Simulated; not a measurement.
The compound is Te2Os (1T sheet).

The cell holds 3 atoms: 1 Os and 2 Te. Cell: a = 3.863 Å, b = 3.863 Å, c = 30.489 Å, α = 90.0°, β = 90.0°, γ = 120.0°. Vacuum lies along c.

```
Os Te
1.0
     0.00000    2.73150    2.73150
     2.73150   -2.73150    0.00000
    17.60259   17.60259  -17.60259
Os Te
1 2
Direct
  0.00000 0.00000 0.31724
  0.33333 0.66667 0.36611
  0.66667 0.33333 0.26837
```

The structure was relaxed with PBE. The structure was generated from a model, not taken from a measurement. The runs that relaxed it are not among those shown. The program's search for lower electronic states was switched off, so nothing shows that the state found is the lowest. Spin-orbit coupling is left out unless a run names it. PAW set soft_2, made with PBE.

A constrained-RPA run (non-magnetic PBE; Os d + anion p, bands v8 to c3, 6×6×1 mesh, medium accuracy) builds 11 functions on bands 9.6 eV wide, with 16.0 electrons in the window. The bare on-site interaction is 13.3 eV and the bare J 0.50 eV.

**Question.** Estimate U, U′ and J.

On the Os d shell, U = 5.49 eV (41 % of the bare value), U′ = 4.71 eV, J = 0.37 eV.

The parent state is non-magnetic and the interaction static (zero frequency); U depends on the window and the orbitals, so it belongs to this model alone. Spin-orbit coupling, which is strong for atoms this heavy, is left out. A window that holds the anion p bands defines a model with explicit ligands; its U belongs to that model and is not the U of DFT+U.

Cost of the run (SCF and constrained RPA, PBE, Te2Os, 3 atoms, k-mesh 6×6×1, cutoff 420 eV, screening k-mesh 6×6×1): 7.8 min of wall time on 8 threads of Arm Neoverse V2, shared host.

[Paths, hosts, dates, memory and timing lines, banners, echoed tables and standing remarks are left out of the program output.]

[Logs are printed without paths, hosts, clocks, repeated set-up lines and the standing remarks that a program may print on its own settings, such as how far it seeks lower states.]

[Runs of the session that timed out or met a known fault of the program may be left out.]

[Hosts, paths, dates, database ids (printed as entryN), source tags and the programs' standing remarks are cut or masked in the printed files.]
